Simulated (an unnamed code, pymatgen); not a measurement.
**Powder pattern of ZnCr2**

Space group I4/mcm (no. 140), a = 5.7852 Å, c = 4.6787 Å.

```
site  atom       x       y    z
  4a    Zn       0       0  1/4
  8h    Cr  0.1230  0.3770    0
```

The structure is made up (other elements in a known structure type) and was relaxed with DFT (PBE) in that symmetry; it need not be stable.

Give the powder pattern for Cu Kα1 X-rays, λ = 1.54056 Å, 2θ from 10° to 90° (lines of intensity 2 or more; no thermal factor).

```
2θ (°)   d (Å)      I  hkl
21.707  4.0908    4.7  110
30.887  2.8926   49.1  200
38.449  2.3394    3.1  002
39.779  2.2641   98.2  211
44.246  2.0454   16.6  220
44.582  2.0307  100.0  112
49.801  1.8295   67.6  310
50.108  1.8190   21.1  202
60.032  1.5398   12.7  222
60.996  1.5178   26.6  321
70.437  1.3357   14.9  213
73.089  1.2936    6.3  420
77.533  1.2302   33.1  402
81.665  1.1781   13.5  332
82.378  1.1697    7.0  004
85.517  1.1346   13.5  510
85.753  1.1321    9.4  422
87.066  1.1183    8.9  323
```

The strongest lines are 112 at 44.58°, 211 at 39.78° and 310 at 49.80°. These are simulated lines (pymatgen; kinematic powder X-ray diffraction, neutral independent atoms without anomalous dispersion, Lorentz-polarisation factor of an unpolarised beam without monochromator).

Intensity goes as |F|² × multiplicity × Lorentz-polarisation factor, with F = Σ f exp(−B s²) × Σ exp 2πi(hx + ky + lz) over the elements, s = sin θ/λ (f in electrons):

| hkl | s (Å⁻¹) | Zn: f·T × phase sum | Cr: f·T × phase sum | abs F | m | LP | I |
| --- | --- | --- | --- | --- | --- | --- | --- |
| 112 | 0.246 | 22.61 × (-4.00) | 16.65 × (-4.10) | 158.7 | 8 | 11.3 | 100.0 |
| 402 | 0.406 | 17.25 × (-4.00) | 12.16 × (-7.99) | 166.1 | 8 | 3.4 | 33.1 |
| 420 | 0.387 | 17.85 × (4.00) | 12.62 × (-0.20) | 68.9 | 8 | 3.8 | 6.3 |

For 112, |F| is 71 % of what all atoms in phase would give; for 420 it is 40 %.

Predict the lines for neutrons of λ = 2.41 Å, 5° to 80° (lines of intensity 1 or more), with no thermal factor.

```tsv
2θ (°)	d (Å)	I	hkl
34.263	4.0908	7.4	110
49.237	2.8926	34.9	200
64.310	2.2641	68.8	211
72.190	2.0454	18.5	220
72.794	2.0307	100.0	112
```

The strongest lines are 112 at 72.79°, 211 at 64.31° and 200 at 49.24°. Calculated with pymatgen: kinematic powder neutron diffraction, constant wavelength, bound coherent scattering lengths of natural elements, Lorentz factor 1/(sin² θ cos θ), nuclear scattering alone.

Scattering powers: Zn Z = 30, b = 5.68 fm and Cr Z = 24, b = 3.635 fm.

What the underlying runs cost (ZnCr2), all on 4 threads of Intel Xeon Platinum 8375C at 2.90GHz (Ice Lake), shared host:

| program | run | level | atoms | k-mesh | cutoff | wall time |
| --- | --- | --- | --- | --- | --- | --- |
| pymatgen | X-ray powder pattern | – | – | – | – | 1.5 s |
| pymatgen | neutron powder pattern | – | – | – | – | 1.4 s |
| unnamed code | cell relaxation | PBE, spin-polarised | 6 | 7×7×7 | 420 eV | 50 s |

[Logs are printed without paths, hosts, clocks, repeated set-up lines and the standing remarks that a program may print on its own settings, such as how far it seeks lower states.]

[A formula made up here can match a known compound.]
